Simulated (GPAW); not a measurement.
# H-terminated C(111) films: ionisation potential against thickness (PBEsol, GPAW)

How thick must H-terminated C(111) films be for steady band edges?

All values are computed: GPAW 26.7.0, PBEsol, plane waves, scalar-relativistic unless marked; slabs or sheets with vacuum, the vacuum level from the planar mean of the electrostatic potential. 1×1 cells on a fixed bulk lattice, relaxed; L is the slab's thickness including one mean plane spacing.

| L (Å) | planes | ionisation potential (eV) | affinity (eV) | gap (eV) |
| --- | --- | --- | --- | --- |
| 3.5 | 4 | 4.10 | 1.02 | 3.08 |
| 5.6 | 6 | 3.82 | 0.89 | 2.93 |
| 7.6 | 8 | 3.67 | 0.82 | 2.85 |
| 9.7 | ? | ? | ? | ? |
| 13.8 | 14 | 3.49 | 0.76 | 2.73 |

**Fit.** The values drift one way, so interpolate between the two neighbouring rows in 1/L. The withheld thickness lies (1/7.6 − 1/9.7) / (1/7.6 − 1/13.8) = 0.48 of the way from the thinner to the thicker. The gap goes from 3.08 to 2.73 eV, closing as confinement weakens. In the thickest slab the lowest empty level (39 % in the top region, 1 % in the middle) keeps to the faces, so a surface state forms that edge.

**The withheld row.** The prediction is 3.67 + 0.48 × (3.49 − 3.67) = 3.58 eV. The run gave planes 10, ionisation potential 3.60 eV, affinity 0.77 eV, gap 2.83 eV. The miss in ionisation potential is +0.02 eV, small against the step between those rows. The mean of the shown rows would have missed by -0.17 eV.

Kohn–Sham gaps are too small, so the affinities are too large and the ionisation potentials usually too small; differences between like compounds are more trustworthy than the values.

Wall times in the study that this comes from, which may hold more runs than are used here (GPAW, PBEsol, k-mesh 12×12×1, cutoff 500 eV), all on 2 MPI ranks of Intel Xeon at 2.80GHz (Skylake/Cascade Lake), shared host:

| run | formula | atoms | wall time |
| --- | --- | --- | --- |
| relaxation | HC2 | 6 | 1.8 min |
| SCF and bands | HC2 | 6 | 64 s |
| relaxation | HC3 | 8 | 3.2 min |
| SCF and bands | HC3 | 8 | 94 s |
| relaxation | HC4 | 10 | 4.7 min |
| SCF and bands | HC4 | 10 | 2.6 min |
| relaxation | HC5 | 12 | 8.3 min |
| SCF and bands | HC5 | 12 | 4.5 min |
| relaxation | HC7 | 16 | 14 min |
| SCF and bands | HC7 | 16 | 8.5 min |
